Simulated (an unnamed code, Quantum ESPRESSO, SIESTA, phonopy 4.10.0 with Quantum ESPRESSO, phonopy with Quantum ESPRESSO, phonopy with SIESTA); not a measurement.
# Si3Sb (Pm-3m): what a setting does to phonons from forces

Aim: how the phonons of Si3Sb (Pm-3m) from displaced cells move with one setting.

Calculated with Quantum ESPRESSO 7.5; DFT PBEsol, plane waves, GBRV ultrasoft pseudopotentials (first level).

The structure was built from a prototype and need not be the compound's stable phase.

## Step 1: The starting structure

It takes space group Pm-3m (No. 221, cubic). Conventional cell: a = 4.123 Å, b = 4.123 Å, c = 4.123 Å, α = 90.00°, β = 90.00°, γ = 90.00°. Nearest to Sb lie 12 Si at 2.92 Å. Si has 4 Sb at 2.92 Å and 8 Si at 2.92 Å nearest. Farther neighbours are not listed.

## Step 2: A probe with smearing

A cheap run with smearing and empty bands tells whether the crystal has a gap, which sets the smearing width and the k meshes later on.

This step: DFT PBEsol, scalar-relativistic, plane waves, PAW; PAW set soft_1 (unnamed code).

input.yaml

```yaml
crystal:
  lattice:
    - [4.12285472, 0.0, 0.0]
    - [0.0, 4.12285472, 0.0]
    - [0.0, 0.0, 4.12285472]
  atoms:
    - { symbol: Sb, position: [0.0, 0.0, 0.0] }
    - { symbol: Si, position: [0.0, 0.5, 0.5] }
    - { symbol: Si, position: [0.5, 0.0, 0.5] }
    - { symbol: Si, position: [0.5, 0.5, 0.0] }
kpoints:
  mp_grid: { grid: [4, 4, 4] }
hamiltonian:
  xc: pbesol
  pseudopotentials: { kind: paw, paw: { folder: soft_1 }, xc_functional: pbe }
scf:
  occupations: { method: gaussian, width: 0.1 }
output:
  forces: true
  stress: true
  eigenvalues: true
```

On the command line:

```console
$ dft run input.yaml --threads 4 --pin off --max-ram 9216MiB --backend cpu --events-out ev --progress --plain --runs-dir out
```

Numbers of over 12 decimals in the logs are rounded to 6 here.

Log:

```text
Engine: dft, x86_64-unknown-linux-gnu
Pseudopotentials: kind: paw
Pseudopotential: Sb, paw, valence charge 15, recommended cutoff 420 eV (normal), soft_1/Sb.paw
Pseudopotential: Si, paw, valence charge 4, recommended cutoff 420 eV (normal), soft_1/Si.paw
Functional definition: PBEsol
  exchange = pbesol_x
  correlation = pbesol_c
Crystal: 4 atoms, lattice volume = 70.080 Å³
Basis set: ecut = 420 eV, 1357 PW (Γ), exchange–correlation on 60×60×60 points (8 copies of the dense FFT grid, shifted against one another)
Bands: 18, of which v1, the nominal top of the filled ones, is band 14 counted from 1 (13 counted from 0)
Symmetry: 48 space group operations
Space group: Pm-3m (ITA 221), of the structure as read, at distance tolerance 4.1e-5 Å
k-points: 10 of 64
Non-local potential: Sb, projectors of the file, l = 0: 2, l = 1: 2, l = 2: 2, l = 3: 1
Non-local potential: Si, projectors of the file, l = 0: 2, l = 1: 2, l = 2: 1
[...]
E_closure    = -0.000000  (closes the sum)
  Σ components = -8270.240914   (vs F -8270.240914, Δ=0.00e0)
--- Forces (eV/Å), atoms counted from 1 ---
  atom   1  Sb     0.00000000    -0.00000000    -0.00000000
  atom   2  Si    -0.00000000    -0.00000000    -0.00000000
  atom   3  Si     0.00000000     0.00000000     0.00000000
  atom   4  Si    -0.00000000     0.00000000     0.00000000
  max |Σ_I F_I| component: 4.60e-31 eV/Å
--- Stress (GPa, compression-positive) ---
        3.428623      -0.000000       0.000000
        0.000000       3.428623       0.000000
        0.000000       0.000000       3.428623
  P = ⅓ Tr σ = 3.4286 GPa (34.286 kbar)
--- Band table (eV; the first three rows and the last of 10) ---
  k-point 0: bands = [... 10 lower, 6.3894, 6.3894, 13.2320, 13.2320, 13.2320, 13.5796, 13.5796, 13.5796]
  k-point 1: bands = [... 10 lower, 6.7736, 10.6079, 10.8006, 10.8006, 11.3318, 11.3483, 13.9099, 13.9099]
  k-point 2: bands = [... 10 lower, 7.7742, 8.5452, 8.5452, 9.7169, 9.9018, 15.3061, 15.3061, 15.4268]
  k-point 9: bands = [... 10 lower, 4.3917, 4.3917, 5.3036, 17.5287, 17.5287, 17.5287, 18.0947, 18.0947]
[key lines of the parts left out:]
SCF converged after 7 iterations
Free energy (F): -8270.240914 eV
Fermi energy:    11.320966 eV
```

The job ended after 0.25 s (4 threads of AMD EPYC 9R45, shared host; peak memory 0.37 GiB).

Worked out from the results:

```yaml
pressure: 3.429 GPa
volume_per_atom: 17.52 Å³
gap_on_the_k_mesh: 0 eV
```

No gap opens on this mesh, so smearing is kept; the start stands at 3.4 GPa.

## Step 3: The level's own cell, Quantum ESPRESSO PBEsol

A level has its own equilibrium cell, which is sought here; levels that aren't relaxed below take the first one's cell. Plane waves with GBRV ultrasoft potentials: the basis doesn't move with the atoms and converges with the cutoff.

This step: DFT PBEsol, plane waves, GBRV ultrasoft pseudopotentials (Quantum ESPRESSO 7.5).

relax.py

```python
import os
import numpy as np
from ase.io import read, write
from ase.calculators.espresso import Espresso, EspressoProfile
from ase.constraints import FixSymmetry
from ase.optimize import BFGS
from ase.filters import FrechetCellFilter

def calculator(label):
    return Espresso(profile=EspressoProfile(command='mpirun -n 4 pw.x -nk 4', pseudo_dir=os.path.abspath('pseudo')), directory=label,
                    pseudopotentials={'Sb': 'Sb.upf', 'Si': 'Si.upf'}, kpts=(10, 10, 10),
                    input_data=dict(ecutwfc=54.0, ecutrho=324.0, occupations='smearing', smearing='fd', degauss=0.00735, conv_thr=1e-10,
                                    mixing_beta=0.7, electron_maxstep=200, tprnfor=True, tstress=True))

atoms = read('POSCAR')
atoms.set_constraint(FixSymmetry(atoms, symprec=1e-3))
atoms.calc = calculator('relax')
opt = BFGS(FrechetCellFilter(atoms), trajectory='relax.traj')
if not opt.run(fmax=0.002, steps=80):
    raise RuntimeError('relaxation not converged')
print('cell', atoms.cell.cellpar().round(4), 'volume per atom', round(atoms.get_volume() / len(atoms), 4))
```

POSCAR

```
Sb Si
 1.0000000000000000
     4.1228547200000003    0.0000000000000000    0.0000000000000000
     0.0000000000000000    4.1228547200000003    0.0000000000000000
     0.0000000000000000    0.0000000000000000    4.1228547200000003
 Sb  Si 
   1   3
Direct
  0.0000000000000000  0.0000000000000000  0.0000000000000000
  0.0000000000000000  0.5000000000000000  0.5000000000000000
  0.5000000000000000  0.0000000000000000  0.5000000000000000
  0.5000000000000000  0.5000000000000000  0.0000000000000000
```

On the command line:

```console
$ python relax.py
```

Log:

```text
[clock times left out]
Step          Energy          fmax
BFGS:    0    -2899.537201        0.210632
BFGS:    1    -2899.539018        0.190019
BFGS:    2    -2899.547182        0.006486
BFGS:    3    -2899.547195        0.000165
cell [ 4.1557  4.1557  4.1557 90.     90.     90.    ] volume per atom 17.9419
```

The steps of the relaxation:

```
step  energy less that of the first step (eV)  volume (Å³)
   1                                   0.0000        70.08
   2                                  -0.0018        70.24
   3                                  -0.0100        71.71
   4                                  -0.0100        71.77
```

```
conventional cell, symmetrised  before  after  change
                         a (Å)   4.123  4.156  +0.8 %
                         b (Å)   4.123  4.156  +0.8 %
                         c (Å)   4.123  4.156  +0.8 %
              volume (Å³/atom)   17.52  17.94  +2.4 %
```

The relaxed structure:

```
Sb Si
1.0
     4.15569    0.00000    0.00000
     0.00000    4.15569    0.00000
     0.00000    0.00000    4.15569
Sb Si
1 3
Cartesian
  0.0000 0.0000 0.0000
  0.0000 2.0778 2.0778
  2.0778 0.0000 2.0778
  2.0778 2.0778 0.0000
```

Numbers from this step:

* volume per atom: 17.94 Å³

The cutoff is raised for this step, since the stress converges more slowly than the forces and a low one would shrink the cell.

## Step 4: Displaced cells, Quantum ESPRESSO PBEsol (own cell)

At the zone centre all cells move alike, so single atoms of the unit cell are moved, by 0.02 Å along the few directions that symmetry leaves unlike. A plane-wave run of another program serves as the yardstick of the series.

forces.py

```python
import os
import numpy as np
from ase.io import read, write
from ase.calculators.espresso import Espresso, EspressoProfile
from glob import glob

def calculator(label):
    return Espresso(profile=EspressoProfile(command='mpirun -n 4 pw.x -nk 4', pseudo_dir=os.path.abspath('pseudo')), directory=label,
                    pseudopotentials={'Sb': 'Sb.upf', 'Si': 'Si.upf'}, kpts=(10, 10, 10),
                    input_data=dict(ecutwfc=40.0, ecutrho=240.0, occupations='smearing', smearing='fd', degauss=0.00735, conv_thr=1e-10,
                                    mixing_beta=0.7, electron_maxstep=200, tprnfor=True, tstress=False))

forces = []
for name in sorted(glob('POSCAR-*')):
    atoms = read(name, format='vasp')
    atoms.calc = calculator(name.replace('POSCAR', 'disp'))
    forces.append(atoms.get_forces())
    print(name, 'energy', round(atoms.get_potential_energy(), 6), 'eV  largest force', round(float(abs(forces[-1]).max()), 5), 'eV/A', flush=True)
np.save('forces.npy', np.array(forces))
```

POSCAR

```
Sb Si
 1.0000000000000000
     4.1556879999999987    0.0000000000000000    0.0000000000000000
     0.0000000000000000    4.1556879999999987    0.0000000000000000
     0.0000000000000000    0.0000000000000000    4.1556879999999987
 Sb  Si 
   1   3
Direct
  0.0000000000000000  0.0000000000000000  0.0000000000000000
  0.0000000000000000  0.5000000000000000  0.5000000000000000
  0.5000000000000000  0.0000000000000000  0.5000000000000000
  0.5000000000000000  0.5000000000000000  0.0000000000000000
```

displace.py

```python
import phonopy
from phonopy.interface.calculator import read_crystal_structure, write_supercells_with_displacements

cell, info = read_crystal_structure('POSCAR', interface_mode='vasp')
ph = phonopy.Phonopy(cell, supercell_matrix=[1, 1, 1], primitive_matrix='P')
ph.generate_displacements(distance=0.02)
write_supercells_with_displacements('vasp', ph.supercell, ph.supercells_with_displacements)
ph.save('phonopy_disp.yaml')
print(len(ph.supercells_with_displacements), 'displaced supercells of', len(ph.supercell), 'atoms')
```

On the command line:

```console
$ python displace.py
$ python forces.py
```

Log:

```text
POSCAR-001 energy -2899.533984 eV  largest force 0.05813 eV/A
POSCAR-002 energy -2899.534664 eV  largest force 0.03032 eV/A
```

The largest force components lie between 0.030 and 0.058 eV/Å. The forces are taken at 40 Ry, well under the cutoff of the relaxation, so they carry a larger basis error.

## Step 5: Force constants by phonopy, Quantum ESPRESSO PBEsol (own cell)

Forces over shifts give the constants, symmetry fills in the rest, and the drift of the forces is removed so that the acoustic modes vanish at Γ.

phonons.py

```python
import numpy as np
import phonopy

ph = phonopy.load('phonopy_disp.yaml', produce_fc=False, is_nac=False)
f = np.load('forces.npy')
ph.forces = f - f.mean(axis=1, keepdims=True)
ph.produce_force_constants()
ph.symmetrize_force_constants()
ph.run_qpoints([[0, 0, 0]])
print('THz', np.round(ph.qpoints.frequencies[0], 3))
ph.set_irreps([0, 0, 0], degeneracy_tolerance=0.05)
ph.show_irreps()
```

On the command line:

```console
$ python phonons.py
```

Log:

```text
THz [-4.472 -4.472 -4.472 -0.     0.     0.     1.124  1.124  1.124  4.962
  4.962  4.962]

-------------------------------
  Irreducible representations
-------------------------------
q-point: [0. 0. 0.]
Point group: m-3m
Point group at q-point: m-3m

Original rotation matrices:

     1         2         3         4         5         6
 --------  --------  --------  --------  --------  --------
  1  0  0  -1  0  0   0 -1  0   0  1  0  -1  0  0   1  0  0
  0  1  0   0 -1  0   1  0  0  -1  0  0   0 -1  0   0  1  0
  0  0  1   0  0 -1   0  0  1   0  0 -1   0  0  1   0  0 -1

     7         8         9        10        11        12
 --------  --------  --------  --------  --------  --------
  0  1  0   0 -1  0   1  0  0  -1  0  0   0 -1  0   0  1  0
 -1  0  0   1  0  0   0 -1  0   0  1  0  -1  0  0   1  0  0
  0  0  1   0  0 -1   0  0 -1   0  0  1   0  0 -1   0  0  1

    13        14        15        16        17        18
 --------  --------  --------  --------  --------  --------
 -1  0  0   1  0  0   0  1  0   0 -1  0   0  0  1   0  0 -1
  0  1  0   0 -1  0   1  0  0  -1  0  0   1  0  0  -1  0  0
  0  0 -1   0  0  1   0  0 -1   0  0  1   0  1  0   0 -1  0

    19        20        21        22        23        24
 --------  --------  --------  --------  --------  --------
  0  0  1   0  0 -1   0  0  1   0  0 -1   0  0  1   0  0 -1
  0 -1  0   0  1  0  -1  0  0   1  0  0   0  1  0   0 -1  0
  1  0  0  -1  0  0   0 -1  0   0  1  0  -1  0  0   1  0  0

    25        26        27        28        29        30
 --------  --------  --------  --------  --------  --------
  0  0 -1   0  0  1   0  0 -1   0  0  1   0  0 -1   0  0  1
  1  0  0  -1  0  0   0 -1  0   0  1  0  -1  0  0   1  0  0
  0 -1  0   0  1  0  -1  0  0   1  0  0   0  1  0   0 -1  0

    31        32        33        34        35        36
 --------  --------  --------  --------  --------  --------
  0  0 -1   0  0  1   0  1  0   0 -1  0   1  0  0  -1  0  0
[...]
37        38        39        40        41        42
 --------  --------  --------  --------  --------  --------
[...]
43        44        45        46        47        48
 --------  --------  --------  --------  --------  --------
[...]
Transformation matrix:

 1.000  0.000  0.000
 0.000  1.000  0.000
 0.000  0.000  1.000

Rotation matrices after transformation matrix:

     E         i        C4        S4       C4^2       sgh
 --------  --------  --------  --------  --------  --------
[...]
C4        S4       C4^2       sgh       C2        sgd
 --------  --------  --------  --------  --------  --------
[...]
C4^2       sgh       C2        sgd       C3        S6
 --------  --------  --------  --------  --------  --------
[...]
C2        sgd       C3        S6        C4        S4
 --------  --------  --------  --------  --------  --------
[...]
C3        S6        C2        sgd       C3        S6
 --------  --------  --------  --------  --------  --------
[...]
C4        S4        C3        S6        C4        S4
 --------  --------  --------  --------  --------  --------
[...]
0  1  0   0 -1  0   0  0  1   0  0 -1   0  0  1   0  0 -1
  1  0  0  -1  0  0   1  0  0  -1  0  0   0 -1  0   0  1  0

    C3        S6        C2        sgd       C3        S6
 --------  --------  --------  --------  --------  --------
  0 -1  0   0  1  0  -1  0  0   1  0  0   0 -1  0   0  1  0
  0  0  1   0  0 -1   0  0  1   0  0 -1   0  0 -1   0  0  1
 -1  0  0   1  0  0   0  1  0   0 -1  0   1  0  0  -1  0  0

    C2        sgd       C3        S6        C4        S4
 --------  --------  --------  --------  --------  --------
 -1  0  0   1  0  0   0  1  0   0 -1  0   1  0  0  -1  0  0
  0  0 -1   0  0  1   0  0 -1   0  0  1   0  0 -1   0  0  1
  0 -1  0   0  1  0  -1  0  0   1  0  0   0  1  0   0 -1  0

Character table:

  1 (  -4.472): T1u
    ( 3,   0.0) ( 3, 180.0) ( 1,   0.0) ( 1, 180.0) ( 1, 180.0) ( 1,   0.0)
    ( 1,   0.0) ( 1, 180.0) ( 1, 180.0) ( 1,   0.0) ( 1, 180.0) ( 1,   0.0)
    ( 1, 180.0) ( 1,   0.0) ( 1, 180.0) ( 1,   0.0) ( 0,   0.0) ( 0,   0.0)
    ( 1, 180.0) ( 1,   0.0) ( 0,   0.0) ( 0,   0.0) ( 1,   0.0) ( 1, 180.0)
    ( 0,   0.0) ( 0,   0.0) ( 1, 180.0) ( 1,   0.0) ( 0,   0.0) ( 0,   0.0)
    ( 1,   0.0) ( 1, 180.0) ( 0,   0.0) ( 0,   0.0) ( 1,   0.0) ( 1, 180.0)
    ( 0,   0.0) ( 0,   0.0) ( 1, 180.0) ( 1,   0.0) ( 0,   0.0) ( 0,   0.0)
    ( 1, 180.0) ( 1,   0.0) ( 0,   0.0) ( 0,   0.0) ( 1,   0.0) ( 1, 180.0)

  4 (  -0.000): T1u
    ( 3,   0.0) ( 3, 180.0) ( 1,   0.0) ( 1, 180.0) ( 1, 180.0) ( 1,   0.0)
    ( 1,   0.0) ( 1, 180.0) ( 1, 180.0) ( 1,   0.0) ( 1, 180.0) ( 1,   0.0)
    ( 1, 180.0) ( 1,   0.0) ( 1, 180.0) ( 1,   0.0) ( 0,   0.0) ( 0,   0.0)
    ( 1, 180.0) ( 1,   0.0) ( 0,   0.0) ( 0,   0.0) ( 1,   0.0) ( 1, 180.0)
    ( 0,   0.0) ( 0,   0.0) ( 1, 180.0) ( 1,   0.0) ( 0,   0.0) ( 0,   0.0)
    ( 1,   0.0) ( 1, 180.0) ( 0,   0.0) ( 0,   0.0) ( 1,   0.0) ( 1, 180.0)
    ( 0,   0.0) ( 0,   0.0) ( 1, 180.0) ( 1,   0.0) ( 0,   0.0) ( 0,   0.0)
    ( 1, 180.0) ( 1,   0.0) ( 0,   0.0) ( 0,   0.0) ( 1,   0.0) ( 1, 180.0)

  7 (   1.124): T2u
[...]
10 (   4.962): T1u
    ( 3,   0.0) ( 3, 180.0) ( 1,   0.0) ( 1, 180.0) ( 1, 180.0) ( 1,   0.0)
    ( 1,   0.0) ( 1, 180.0) ( 1, 180.0) ( 1,   0.0) ( 1, 180.0) ( 1,   0.0)
    ( 1, 180.0) ( 1,   0.0) ( 1, 180.0) ( 1,   0.0) ( 0,   0.0) ( 0,   0.0)
    ( 1, 180.0) ( 1,   0.0) ( 0,   0.0) ( 0,   0.0) ( 1,   0.0) ( 1, 180.0)
    ( 0,   0.0) ( 0,   0.0) ( 1, 180.0) ( 1,   0.0) ( 0,   0.0) ( 0,   0.0)
    ( 1,   0.0) ( 1, 180.0) ( 0,   0.0) ( 0,   0.0) ( 1,   0.0) ( 1, 180.0)
    ( 0,   0.0) ( 0,   0.0) ( 1, 180.0) ( 1,   0.0) ( 0,   0.0) ( 0,   0.0)
    ( 1, 180.0) ( 1,   0.0) ( 0,   0.0) ( 0,   0.0) ( 1,   0.0) ( 1, 180.0)
```

Worked out from the results:

* highest optical zone-centre mode (no LO-TO term): 165.5 cm⁻¹
* lowest optical zone-centre mode: -149.2 cm⁻¹

No LO-TO term; unit eigenvectors of the mass-weighted matrix. The modes at Γ (shares of kinetic energy by element, %) (negative means imaginary):

```
mode  frequency (cm⁻¹)  symmetry  Sb %  Si %
   1            -149.2       T1u     9    91
   2            -149.2       T1u    10    90
   3            -149.2       T1u    10    90
   4               0.0       T1u    59    41
   5               0.0       T1u    59    41
   6               0.0       T1u    59    41
   7              37.5       T2u     0   100
   8              37.5       T2u     0   100
   9              37.5       T2u     0   100
  10             165.5       T1u    31    69
  11             165.5       T1u    31    69
  12             165.5       T1u    31    69
```

Displacements in mode 3 (-149.2 cm⁻¹), the largest set to 1:
```
Sb1  0.00  0.00 -0.16
Si2  0.00  0.00 -0.15
Si3  0.00  0.02 -0.15
Si4  0.00  0.00  1.00
```

Displacements in mode 10 (165.5 cm⁻¹), the largest set to 1:
```
Sb1  0.00 -0.11 -0.46
Si2  0.00  0.25  1.00
Si3  0.00  0.00  1.00
Si4  0.00  0.25 -0.01
```

The lowest optical mode at Γ is imaginary, 149i cm⁻¹.

## Step 6: Forces on displaced atoms, basis TZP

Each added shell lets the density follow the moving atom better, at a higher cost. Strictly confined atomic orbitals (TZP) keep the basis small; forces then carry an error of the basis and a ripple from the real-space grid.

This step: DFT PBEsol, numerical atomic orbitals (TZP), PseudoDojo norm-conserving pseudopotentials converted to PSML (SIESTA 5.4.2).

forces.py

```python
import os
import numpy as np
from ase.io import read, write
from ase.units import Rydberg
from ase.calculators.siesta import Siesta
from ase.calculators.siesta.parameters import Species
from glob import glob

def calculator(label):
    return Siesta(label='siesta', directory=label, command='mpirun -n 4 siesta < PREFIX.fdf > PREFIX.out', xc='PBEsol', basis_set='TZP',
                  energy_shift=0.02 * Rydberg, mesh_cutoff=800 * Rydberg, spin='non-polarized', pseudo_path=os.path.abspath('pseudo'), symlink_pseudos=True,
                  species=[Species(symbol=e, basis_set='TZP', pseudopotential=e + '.psml') for e in ['Sb', 'Si']],
                  fdf_arguments={'kgrid.MonkhorstPack': ['10 0 0 0.0', '0 10 0 0.0', '0 0 10 0.0'], 'SCF.DM.Tolerance': 1e-6, 'MaxSCFIterations': 200, 'SCF.MustConverge': True,
                                 'ElectronicTemperature': '0.1 eV', 'SCF.Mixer.Weight': 0.2, 'SCF.Mixer.History': 8, 'Diag.ParallelOverK': True,
                                 'Grid.CellSampling': ['0.5 0.5 0.0', '0.5 0.0 0.5', '0.0 0.5 0.5']})

forces = []
for name in sorted(glob('POSCAR-*')):
    atoms = read(name, format='vasp')
    atoms.calc = calculator(name.replace('POSCAR', 'disp'))
    forces.append(atoms.get_forces())
    print(name, 'energy', round(atoms.get_potential_energy(), 6), 'eV  largest force', round(float(abs(forces[-1]).max()), 5), 'eV/A', flush=True)
np.save('forces.npy', np.array(forces))
```

POSCAR is that of step 4.

displace.py is that of step 4.

On the command line:

```console
$ python displace.py
$ python forces.py
```

Log:

```text
POSCAR-001 energy -2811.693245 eV  largest force 0.08395 eV/A
POSCAR-002 energy -2811.694063 eV  largest force 0.03902 eV/A
```

The largest force components lie between 0.039 and 0.084 eV/Å.

[end of part 1 of 3]

[Host names and launcher messages were left out of these logs when they were recorded.]

[Logs are printed without paths, hosts, clocks, repeated set-up lines and the standing remarks that a program may print on its own settings, such as how far it seeks lower states.]

[Hosts, paths, dates, database ids (printed as entryN), source tags and the programs' standing remarks are cut or masked in the printed files.]
